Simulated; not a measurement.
Rows from a G0W0 calculation on SnS (puckered layers in the stacking of the orthorhombic crystal) (G0W0 on PBE, plane waves, PAW; 6×6×1 mesh, 554 empty bands, screening to 50 eV), in eV. Spin-orbit coupling is left out.

```
row                       k  band   start       Σx  Σc at the solution      Vxc
  A   (0.000, 0.333, 0.000)    v1  -4.718  -15.967               1.076  -14.773
  B  (-0.500, 0.000, 0.000)    c2  -2.715   -8.794              -2.992  -12.238
  C   (0.000, 0.333, 0.000)    c1  -3.284   -8.610              -2.985  -11.974
  D  (-0.500, 0.000, 0.000)    c1  -2.891   -8.886              -2.928  -12.226
  E   (0.000, 0.333, 0.000)    c2  -2.586   -8.145              -3.219  -11.816
  F  (-0.500, 0.000, 0.000)    v1  -4.368  -15.727               0.480  -15.242
```

**Question.** Work out each quasiparticle level and how far it moved.

The quasiparticle equation reads E = start + Σx + Σc(E) − Vxc.

```
row  E (eV)  shift (eV)
  A  -4.837      −0.119
  B  -2.264      +0.451
  C  -2.905      +0.379
  D  -2.478      +0.413
  E  -2.133      +0.453
  F  -4.372      −0.004
```

The gap over the computed points goes from 1.08 eV to 1.47 eV.

Limits: not at the basis limit; coarse mesh for a sheet; no spin-orbit coupling.

The run (G0W0, PBE, SnS, 8 atoms, k-mesh 6×6×1, cutoff 420 eV, 554 empty bands, screening cutoff 50 eV, contour deformation) took 84 s on 1 × NVIDIA H100 80GB HBM3 (shared by up to 6 runs) with 3 threads of AMD EPYC 7R13 (Zen 3), shared host.

[Paths, hosts, dates, memory and timing lines, banners, echoed tables and standing remarks are left out of the program output.]

[Logs are printed without paths, hosts, clocks, repeated set-up lines and the standing remarks that a program may print on its own settings, such as how far it seeks lower states.]

[Runs of the session that timed out or met a known fault of the program may be left out.]

[Cells called generated may have been cut or substituted from an entry of the Crystallography Open Database or the Materials Project.]

[Hosts, paths, dates, database ids (printed as entryN), source tags and the programs' standing remarks are cut or masked in the printed files.]
